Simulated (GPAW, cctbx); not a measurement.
## Ge under hydrostatic strain (PBE): the 111 structure factor

Question: how do the X-ray and electron structure factors of 111 follow the lattice constant, and does the bonding part keep its size?

Ge (Fd-3m, 8 atoms in the cube) is run at 7 fixed lattice constants; settings at the smallest: PBE, 600 eV, 7×7×7 k-points, Fermi–Dirac width 0.02 eV. All densities: GPAW, PBE, all-electron density rebuilt from PAW, static atoms, no spin–orbit coupling; “free” means superposed spherical PBE atoms. F and V are absolute values.

| a (Å) | d (Å) | F free (e) | F crystal (e) | ΔF (e) | V free (V) | V crystal (V) | Δρ at the bond midpoint (e/Å³) |
| --- | --- | --- | --- | --- | --- | --- | --- |
| 5.5296 | 3.1925 | 154.16 | 154.95 | +0.80 | 7.422 | 7.203 | +0.16 |
| 5.6160 | 3.2424 | 154.71 | 155.47 | +0.76 | 7.159 | 6.951 | +0.15 |
| 5.6909 | 3.2856 | 155.17 | 155.91 | +0.74 | 6.940 | 6.742 | +0.14 |
| 5.7600 | 3.3255 | 155.59 | 156.30 | +0.71 | 6.746 | 6.557 | +0.14 |
| 5.9098 | 3.4120 | 156.46 | 157.12 | +0.66 | 6.349 | 6.179 | +0.12 |
| 5.9904 | 3.4586 | 156.91 | 157.54 | +0.63 | 6.148 | 5.987 | +0.12 |

**Problem.** Fit |V(111)| of the crystal against a and predict it at a = 5.8349 Å.

Take x = a − 5.8. Least squares by hand for |V| = A + B·x, n = 6: Σx = -0.30330, Σy = 39.6190, Σx² = 0.168783, Σxy = -2.4061. B = (nΣxy − ΣxΣy)/(nΣx² − (Σx)²) = -2.6288, A = (Σy − BΣx)/n = 6.4703. Residuals: +0.022, -0.003, -0.015, -0.018, -0.003, +0.017 V.

At x = 0.0349 the line gives 6.379 V.

A parabola through the same points has an x² coefficient of +0.7205 (r.m.s. residual 0.001, against 0.015 for the line) and gives 6.363 V.

The withheld run gives 6.365 V: the line misses by +0.014 and the parabola by -0.002 V, on a range of 1.216 V across the series. Its full row: a (Å) 5.8349, d (Å) 3.3688, F free (e) 156.03, F crystal (e) 156.71, ΔF (e) +0.68, V free (V) 6.544, V crystal (V) 6.365, Δρ at the bond midpoint (e/Å³) +0.13.

|V| falls by 0.151 V, or 2.3 %, for each per cent of expansion. The bonding part ΔF goes from +0.80 e at the smallest cell to +0.63 e at the largest, so it shrinks as the cell expands. In V it is worth -3.0 to -2.6 %.

Wall times in the study that this comes from, which may hold more runs than are used here (Ge), on shared hosts:

| program | run | level | atoms | k-mesh | cutoff | hardware | runs | wall time |
| --- | --- | --- | --- | --- | --- | --- | --- | --- |
| GPAW | SCF and density | PBE | 2 | 7×7×7 | 600 eV | 4 MPI ranks of AMD EPYC (Zen 3) | 1 | 19 s |
| cctbx | structure factors | – | – | – | – | 1 thread of AMD EPYC (Zen 3) | 1 | 1.2 s |
| GPAW | SCF and density | PBE | 2 | 7×7×7 | 600 eV | 4 MPI ranks of Arm Neoverse V2 | 6 | 4.2 to 4.7 s each |
| cctbx | structure factors | – | – | – | – | 1 thread of Arm Neoverse V2 | 6 | 0.27 to 0.3 s each |

Each time is that of one step. Some steps read the files of earlier runs, which need not all be listed here.
